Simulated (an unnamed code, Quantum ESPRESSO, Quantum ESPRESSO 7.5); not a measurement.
**Work function of Nb(100), 5 layers, one monolayer of Au on bridge sites**

How much energy does it take to lift an electron out of Nb(100), 5 layers, one monolayer of Au on bridge sites, and how far do the settings matter?

Method: plane-wave DFT, PBE, GBRV ultrasoft pseudopotentials (geometry and cross-check by the unnamed code with PAW datasets; geometry under PBE), in Quantum ESPRESSO 7.5.

Report form: the programs' logs are mostly left out.

## (1) The structure

The cell holds 6 atoms: 5 Nb and 1 Au. Cell: a = 3.300 Å, b = 3.300 Å, c = 25.600 Å, α = 90.0°, β = 90.0°, γ = 90.0°. It derives from Nb. Vacuum lies along c.

## (2) Geometry from the unnamed code

A relaxation in the unnamed code fixes the structure of this slab for the runs on it.

input.yaml reads:

```yaml
crystal:
  lattice:
    - [3.3, 0.0, 0.0]
    - [0.0, 3.3, 0.0]
    - [0.0, 0.0, 25.6]
  atoms:
    - { symbol: Nb, position: [0.0, 0.0, 0.32421875] }
    - { symbol: Nb, position: [0.5, 0.5, 0.388671875] }
    - { symbol: Nb, position: [0.0, 0.0, 0.453125] }
    - { symbol: Nb, position: [0.5, 0.5, 0.517578125] }
    - { symbol: Nb, position: [0.0, 0.0, 0.58203125] }
    - { symbol: Au, position: [0.5, 0.0, 0.6799021079] }
kpoints:
  mp_grid: { grid: [8, 8, 1] }
hamiltonian:
  xc: pbe
scf:
  occupations: { method: fermi_dirac, width: 0.1 }
  convergence: { dr2_threshold: 1.0e-08 }
efield:
  axis: 3
  dipole_correction: true
  ramp_position: 0.97
  ramp_width: 0.04
relax:
  f_tol: 0.01
  constraints: [{ sites: [0, 1, 2] }]
output:
  write_potential: true
  write_density: true
  volumetric_format: npy
```

On the command line:

```bash
> dft run input.yaml --threads 4 --pin off --max-ram 8192MiB --backend cpu --events-out ev --progress --plain --runs-dir out
```

Elapsed: 43 s, on 4 threads of Arm Neoverse V1, shared host; peak memory 0.74 GiB.

The steps of the relaxation:

| step | energy less that of the first step (eV) | largest force component (eV/Å) |
| --- | --- | --- |
| 1 | 0.0000 | 1.1422 |
| 2 | -0.1912 | 0.4928 |
| 3 | -0.2419 | 0.1187 |
| 4 | -0.2431 | 0.0266 |
| 5 | -0.2432 | 0.0018 |

The atoms that moved most (Å):

| atom | dx | dy | dz | length |
| --- | --- | --- | --- | --- |
| Au6 | 0.000 | 0.000 | -0.375 | 0.375 |
| Nb5 | 0.000 | 0.000 | -0.059 | 0.059 |
| Nb4 | 0.000 | 0.000 | 0.023 | 0.023 |

Final coordinates:

```cif
data_structure
_symmetry_space_group_name_H-M 'P 1'
_symmetry_Int_Tables_number 1
_cell_length_a 3.3000
_cell_length_b 3.3000
_cell_length_c 25.6000
_cell_angle_alpha 90.000
_cell_angle_beta 90.000
_cell_angle_gamma 90.000
_cell_volume 278.78
loop_
_atom_site_label
_atom_site_type_symbol
_atom_site_fract_x
_atom_site_fract_y
_atom_site_fract_z
_atom_site_occupancy
Nb1 Nb 0.00000 0.00000 0.32422 1
Nb2 Nb 0.50000 0.50000 0.38867 1
Nb3 Nb 0.00000 0.00000 0.45313 1
Nb4 Nb 0.50000 0.50000 0.51850 1
Nb5 Nb 0.00000 0.00000 0.57972 1
Au6 Au 0.50000 0.00000 0.66526 1
```

The relaxation lowers the energy by 41 meV an atom. Held were the atoms numbered 1, 2 and 3; the forces quoted are those on the free ones.

Read from the output:

- free energy: -35907.8615 eV
- energy at zero smearing: -35907.7429 eV
- smearing term TS: 0.2372 eV
- Fermi energy: 4.649 eV
- symmetry operations: 4
- work function of the upper face: 4.376 eV
- work function of the lower face: 3.718 eV
- dipole along the normal: -0.03958 e·Å

## (3) Ground state

A dipole correction (tefield, dipfield, eamp = 0) lets each face keep its own vacuum level; its ramp sits in the vacuum at emaxpos, and symmetry is switched off.

Level of this step: plane-wave DFT, PBE, GBRV ultrasoft pseudopotentials (Quantum ESPRESSO 7.5).

scf.in reads:

```
&control
  prefix = 'scf'
  outdir = './out'
  pseudo_dir = './pseudo'
  calculation = 'scf'
  tprnfor = .true.
  tefield = .true.
  dipfield = .true.
/
&system
  ibrav = 0
  nat = 6
  ntyp = 2
  ecutwfc = 40
  ecutrho = 200
  occupations = 'smearing'
  smearing = 'mv'
  degauss = 0.02
  edir = 3
  emaxpos = 0.97
  eopreg = 0.04
  eamp = 0.0
/
&electrons
  conv_thr = 1e-07
  mixing_beta = 0.4
  electron_maxstep = 120
  mixing_mode = 'local-TF'
/
ATOMIC_SPECIES
  Nb  92.9064  nb_pbe_v1.uspp.F.UPF
  Au  196.9666  au_pbe_v1.uspp.F.UPF
CELL_PARAMETERS angstrom
  3.30000000000000 0.00000000000000 0.00000000000000
  0.00000000000000 3.30000000000000 0.00000000000000
  0.00000000000000 0.00000000000000 25.60000000000000
ATOMIC_POSITIONS crystal
  Nb  0.000000000000 0.000000000000 0.324218750000
  Nb  0.500000000000 0.500000000000 0.388671875000
  Nb  0.000000000000 0.000000000000 0.453125000000
  Nb  0.500000000000 0.500000000000 0.518495429662
  Nb  0.000000000000 0.000000000000 0.579721578062
  Au  0.500000000000 0.000000000000 0.665259809139
K_POINTS automatic
  8 8 1 0 0 0
```

On the command line:

```bash
> OMP_NUM_THREADS=1 mpirun -n 4 pw.x -nk 4 -in scf.in > scf.out
```

Numbers from this step:

| Property | Result |
| --- | --- |
| free energy | -9584.2550 eV |
| Fermi energy | 4.388 eV |
| dipole along the normal | -0.03897 e·Å |

The run needed 24 iterations to bring the estimated error under 1e-07 Ry; the largest force on any atom, held or free, is 1.21 eV/Å.

## (4) Electrostatic potential

plot_num = 11 writes the bare and Hartree potential. It leaves out exchange and correlation, which fade slowly, so it flattens close to the surface.

pot.in reads:

```
&inputpp
  prefix = 'scf'
  outdir = './out'
  filplot = 'pot.dat'
  plot_num = 11
/
```

On the command line:

```bash
> OMP_NUM_THREADS=1 mpirun -n 4 pp.x -in pot.in > pot.out
```

Numbers from this step:

* work function of the upper face: 4.400 eV
* slope of the potential above: 9.39e-5 eV/Å
* upper vacuum line continued to the top atoms, over the Fermi level: 4.399 eV
* work function of the lower face: 3.751 eV
* slope of the potential below: -0.001357 eV/Å
* lower vacuum line continued to the bottom atoms, over the Fermi level: 3.743 eV

The potential energy, planar mean oscillates, so the rows of the table below give means over windows of 1.59 Å about each position, cut where the curve ends. Its maxima inside the range that stand out by 2 % of the span (Å: eV): 9.1: -6.57, 10.8: -6.70, 12.4: -6.30, 14.0: -8.17, 17.1: 0.586. Its minima: 8.3: -21.7, 9.9: -21.2, 11.6: -21.4, 13.3: -21.3, 14.8: -21.7, 17.5: -0.129.

Electrostatic potential energy of an electron, with the sawtooth; zero at the Fermi level. Table of potential energy, planar mean by z; means over each step:

| z (Å) | potential energy, planar mean (eV) |
| --- | --- |
| 0.80 | 3.77 |
| 2.39 | 3.75 |
| 3.98 | 3.74 |
| 5.57 | 3.54 |
| 7.16 | -1.63 |
| 8.75 | -14.0 |
| 10.34 | -13.9 |
| 11.93 | -13.9 |
| 13.52 | -14.5 |
| 15.11 | -12.7 |
| 16.70 | 0.0554 |
| 18.29 | 2.58 |
| 19.88 | 4.37 |
| 21.47 | 4.40 |
| 23.06 | 4.40 |
| 24.65 | 4.33 |

Electrostatic potential energy in the ca plane at fractional y = 0.000, with atoms of Nb and Au within 0.2 Å of it. With pseudopotentials it is smooth inside the atoms' cores, unlike the true potential.

Ten even steps from '0' (-127 eV) to '9' (4 eV), each cell a mean:
```
10179999710168999610168999999999999999999999
54689999864589999864689999999999999999999999
88899999988899999988899999999999999999999999
99999999999999999999999999999999999999999999
99999999999999999999999999999999999999999999
99999999999999999999999999999999999999999999
76789999876789999876789999999999999999999999
21379999731379999731379999999999999999999999
00069999600058998500058999999999999999999999
```
Columns run along c (16.0 Å, from fractional 0.31 to 0.93 of the cell; values clipped at the 3rd and 97th percentile), rows up along a (3.3 Å). Atoms in or near the plane, at fractional coordinates: Nb at (0.32, 0.00), Nb at (0.45, 0.00), Nb at (0.58, 0.00), Au at (0.67, 0.50).

The vacuum is flat to 1.4 meV/Å, so its level is well defined. Inside the slab the curve depends on the local part of the pseudopotentials; only the vacuum level has a meaning of its own.

## (5) Macroscopic average

A running mean over one period damps the atomic wiggles and leaves the mean of this pseudopotential's potential.

avg.in reads:

```
1
pot.dat
1.0
621
3
3.1180481056
```

On the command line:

```bash
> OMP_NUM_THREADS=1 average.x < avg.in > avg.out
```

This step gave:

```
average.x's running mean inside the slab, on the run's own zero                  : -9.523 eV
mean potential by an exact Fourier window inside the slab, on the run's own zero : -9.523 eV
```

The potential energy (planar mean) oscillates, so the rows of the table below give means over windows of 1.61 Å about each position, cut where the curve ends. Its maxima inside the range that stand out by 2 % of the span (Å: eV): 9.2: -6.55, 10.8: -6.65, 12.4: -6.28, 14.0: -8.05, 17.0: 0.597. Its minima: 8.3: -21.7, 9.9: -21.3, 11.6: -21.4, 13.3: -21.3, 14.8: -21.7, 17.5: -0.134.

Electrostatic potential energy of an electron, with the sawtooth; zero at the Fermi level; window 1.6500 Å. The potential energy by z; means over each step:

```
z (Å)  planar mean (eV)  running mean (eV)
 0.81              3.77               3.80
 2.42              3.75               3.75
 4.02              3.74               3.74
 5.63              3.51               3.39
 7.24             -2.79              -3.85
 8.85             -13.9              -13.8
10.46             -13.8              -13.9
12.07             -13.6              -13.7
13.68             -14.7              -14.5
15.29             -11.1              -9.82
16.90            0.0779             0.0809
18.51              3.19               3.01
20.12              4.38               4.37
21.73              4.40               4.40
23.34              4.40               4.40
24.95              4.28               4.24
```

Where the running mean is not flat inside, average.x's window, rounded to the grid, doesn't match the spacings there.

## (6) Valence density

The density shows how far the electrons spill into the vacuum.

rho.in reads:

```
&inputpp
  prefix = 'scf'
  outdir = './out'
  filplot = 'rho.dat'
  plot_num = 0
/
```

On the command line:

```bash
> OMP_NUM_THREADS=1 mpirun -n 4 pp.x -in rho.in > rho.out
```

This step gave:

```
electrons by integration : 76.00 e
```

The valence density, planar mean oscillates, so the rows of the table below give means over windows of 1 Å about each position, cut where the curve ends. Its maxima inside the range that stand out by 2 % of the span (Å: e/Å³): 8.3: 0.891, 9.9: 0.907, 11.6: 0.906, 13.3: 0.916, 14.8: 0.898, 17.1: 0.752. Its minima: 9.1: 0.440, 10.8: 0.432, 12.4: 0.416, 14.1: 0.502, 15.9: 0.201.

Mean over planes. Valence density, planar mean against z; means over each step:

```
z (Å)  valence density, planar mean (e/Å³)
    3                               2.3e-5
    4                               1.6e-4
    5                              0.00119
    6                              0.00850
    7                               0.0736
    8                                0.694
    9                                0.625
   10                                0.846
   11                                0.645
   12                                0.714
   13                                0.779
   14                                0.679
   15                                0.776
   16                                0.285
   17                                0.655
   18                                0.186
   19                              0.00991
   20                               6.1e-4
   21                               4.3e-5
```

Valence density in the ca plane at fractional y = 0.000, with atoms of Nb and Au within 0.2 Å of it. It is the smooth field of the valence electrons, not physical close to the nuclei.

Ten even steps from '0' (0.0 e/Å³) to '9' (4.3 e/Å³), each cell a mean:
```
98931000398941001498941000000000000000000000
56510000146510000156510111100000000000000000
11100000011100000011100245410000000000000000
00000000000000000000001379731000000000000000
00000000000000000000001379731000000000000000
00000000000000000000001257520000000000000000
34210000124310000124210122200000000000000000
99820000289830000389830000000000000000000000
86941001496851001586951000000000000000000000
```
Columns run along c (16.0 Å, from fractional 0.31 to 0.93 of the cell), rows up along a (3.3 Å). Atoms in or near the plane, at fractional coordinates: Nb at (0.32, 0.00), Nb at (0.45, 0.00), Nb at (0.58, 0.00), Au at (0.67, 0.50).

The density integrates to 76.000 electrons, as the 76 of the input ask.

## (7) Projected density of states

Projections on atomic orbitals tell which layers and orbitals hold the states near the zero of energy.

pdos.in reads:

```
&projwfc
  prefix = 'scf'
  outdir = './out'
  filpdos = 'pdos'
  Emin = -3.612
  Emax = 8.388
  DeltaE = 0.1
  ngauss = 0
  degauss = 0.01
/
```

On the command line:

```bash
> OMP_NUM_THREADS=1 mpirun -n 4 projwfc.x -in pdos.in > pdos.out
```

Read from the output:

| Item | Value |
| --- | --- |
| spilling of the projection | 7.00e-4 |

Projected DOS an atom over height of the atomic layer and energy from the Fermi level. Columns are the atomic layers from the bottom up.

Ten even steps from '0' (0.00 states/eV) to '9' (6.42 states/eV), each cell a mean:
```
201020
310130
411110
211220
212220
222220
222220
121211
222111
121103
122106
000018
000019
000014
000000
000000
000000
000000
000000
000000
000000
000000
```
Columns: height of the atomic layer (Å) from 8.3 to 17.0 (not evenly spaced); rows upwards: energy from the Fermi level (eV) from -8.00 to 1.20.

The atomic orbitals miss 0.1 % of the occupied states; for empty states the projections can miss much more.

## (8) Ground state: open boundaries by the effective screening medium

The effective screening medium with bc1 puts vacuum on both sides and removes the images along the normal. The slab must sit about z = 0, symmetry is kept, and the .esm1 file holds the planar potential.

esm.in reads:

```
&control
  prefix = 'esm'
  outdir = './out'
  pseudo_dir = './pseudo'
  calculation = 'scf'
  tprnfor = .true.
/
&system
  ibrav = 0
  nat = 6
  ntyp = 2
  ecutwfc = 40
  ecutrho = 200
  occupations = 'smearing'
  smearing = 'mv'
  degauss = 0.02
  assume_isolated = 'esm'
  esm_bc = 'bc1'
/
&electrons
  conv_thr = 1e-07
  mixing_beta = 0.4
  electron_maxstep = 120
  mixing_mode = 'local-TF'
/
ATOMIC_SPECIES
  Nb  92.9064  nb_pbe_v1.uspp.F.UPF
  Au  196.9666  au_pbe_v1.uspp.F.UPF
CELL_PARAMETERS angstrom
  3.30000000000000 0.00000000000000 0.00000000000000
  0.00000000000000 3.30000000000000 0.00000000000000
  0.00000000000000 0.00000000000000 25.60000000000000
ATOMIC_POSITIONS crystal
  Nb  0.000000000000 0.000000000000 -0.170520529569
  Nb  0.500000000000 0.500000000000 -0.106067404569
  Nb  0.000000000000 0.000000000000 -0.041614279569
  Nb  0.500000000000 0.500000000000 0.023756150092
  Nb  0.000000000000 0.000000000000 0.084982298493
  Au  0.500000000000 0.000000000000 0.170520529569
K_POINTS automatic
  8 8 1 0 0 0
```

On the command line:

```bash
> OMP_NUM_THREADS=1 mpirun -n 4 pw.x -nk 4 -in esm.in > esm.out
```

Read from the output:

| Property | Result |
| --- | --- |
| free energy | -9584.2548 eV |
| Fermi energy | -4.075 eV |
| vacuum line at the lower end of the cell, over the Fermi level | 3.750 eV |
| vacuum line at the upper end of the cell, over the Fermi level | 4.399 eV |

The potential energy, planar mean oscillates, so the rows of the table below give means over windows of 1.6 Å about each position, cut where the curve ends. Its maxima inside the range that stand out by 2 % of the span (Å: eV): -3.5: -6.53, -1.9: -6.74, -0.2: -6.23, 1.4: -8.01, 4.3: 0.584. Its minima: -4.3: -21.6, -2.7: -21.3, -1.0: -21.4, 0.6: -21.2, 2.2: -21.8, 4.8: -0.115.

Electrostatic potential energy of an electron; zero at the Fermi level. Potential energy, planar mean against z; means over each step:

```csv
z (Å),"potential energy, planar mean (eV)"
-11.94,3.75
-10.34,3.75
-8.74,3.74
-7.14,3.56
-5.54,-1.34
-3.94,-14.0
-2.34,-13.9
-0.74,-13.8
0.86,-14.5
2.46,-12.5
4.06,0.0569
5.66,2.68
7.26,4.37
8.86,4.40
10.46,4.40
12.06,4.40
```

The vacuum levels are read from the outermost 0.7 Å of the cell on either side.

The run needed 42 iterations to bring the estimated error under 1e-07 Ry; the largest force on any atom, held or free, is 1.22 eV/Å.

The upper level is 4.399 eV against 4.400 eV from the periodic run.

## (9) Self-consistent run: PBEsol, GBRV ultrasoft

Next, another level on the same atoms.

Level of this step: plane-wave DFT, PBEsol, GBRV ultrasoft pseudopotentials (Quantum ESPRESSO 7.5).

gbrv-pbesol.in is the input of step 8 with these lines changed:

```diff
@@ -1,3 +1,3 @@
 &control
-  prefix = 'esm'
+  prefix = 'gbrv-pbesol'
   outdir = './out'
@@ -26,4 +26,4 @@
 ATOMIC_SPECIES
-  Nb  92.9064  nb_pbe_v1.uspp.F.UPF
-  Au  196.9666  au_pbe_v1.uspp.F.UPF
+  Nb  92.9064  nb_pbesol_v1.uspp.F.UPF
+  Au  196.9666  au_pbesol_v1.uspp.F.UPF
 CELL_PARAMETERS angstrom
```

On the command line:

```bash
> OMP_NUM_THREADS=1 mpirun -n 4 pw.x -nk 4 -in gbrv-pbesol.in > gbrv-pbesol.out
```

This step gave:

```
free energy                                                    : -9579.9432 eV
Fermi energy                                                   : -4.163 eV
vacuum line at the lower end of the cell, over the Fermi level : 3.820 eV
vacuum line at the upper end of the cell, over the Fermi level : 4.506 eV
```

Electrostatic potential energy of an electron; zero at the Fermi level. Table of potential energy, planar mean by z:

z (Å), potential energy, planar mean (eV) and a bar from the least value:
```
    -12.5        3.8 #############################
    -12.0        3.8 #############################
    -11.5        3.8 #############################
    -11.0        3.8 #############################
    -10.5        3.8 #############################
    -10.0        3.8 #############################
     -9.5        3.8 #############################
     -9.0        3.8 #############################
     -8.5        3.8 #############################
     -8.0        3.8 #############################
     -7.5        3.8 #############################
     -7.0        3.7 #############################
     -6.5        3.4 #############################
     -6.0        2.6 ############################
     -5.5        0.5 #########################
     -5.0       -6.6 #################
     -4.5      -20.3 #
     -4.0      -15.3 #######
     -3.5       -6.6 #################
     -3.0      -16.9 #####
     -2.5      -18.8 ##
     -2.0       -7.3 ################
     -1.5      -13.1 #########
     -1.0      -21.0 
     -0.5       -9.6 #############
      0.0       -8.5 ###############
      0.5      -20.3 #
      1.0      -14.4 ########
      1.5       -8.7 ##############
      2.0      -20.0 #
      2.5      -15.7 ######
      3.0       -2.4 ######################
      3.5        0.2 #########################
      4.0        0.1 #########################
      4.5        0.6 #########################
      5.0        0.3 #########################
      5.5        2.8 ############################
      6.0        4.1 ##############################
      6.5        4.4 ##############################
      7.0        4.5 ##############################
      7.5        4.5 ##############################
      8.0        4.5 ##############################
      8.5        4.5 ##############################
      9.0        4.5 ##############################
      9.5        4.5 ##############################
     10.0        4.5 ##############################
     10.5        4.5 ##############################
     11.0        4.5 ##############################
     11.5        4.5 ##############################
     12.0        4.5 ##############################
     12.5        4.5 ##############################
```

The upper face goes from 4.399 eV (PBE, GBRV) to 4.506 eV, a change of +0.107 eV.

(Continued in part 2 of 2.)

[Logs are printed without paths, hosts, clocks, repeated set-up lines and the standing remarks that a program may print on its own settings, such as how far it seeks lower states.]

[Hosts, paths, dates, database ids (printed as entryN), source tags and the programs' standing remarks are cut or masked in the printed files.]

[Maps of the electrostatic potential energy from the unnamed code leave out the sawtooth potential of an applied field or a dipole correction, so their vacuum need not be flat; planar profiles and work functions include it.]
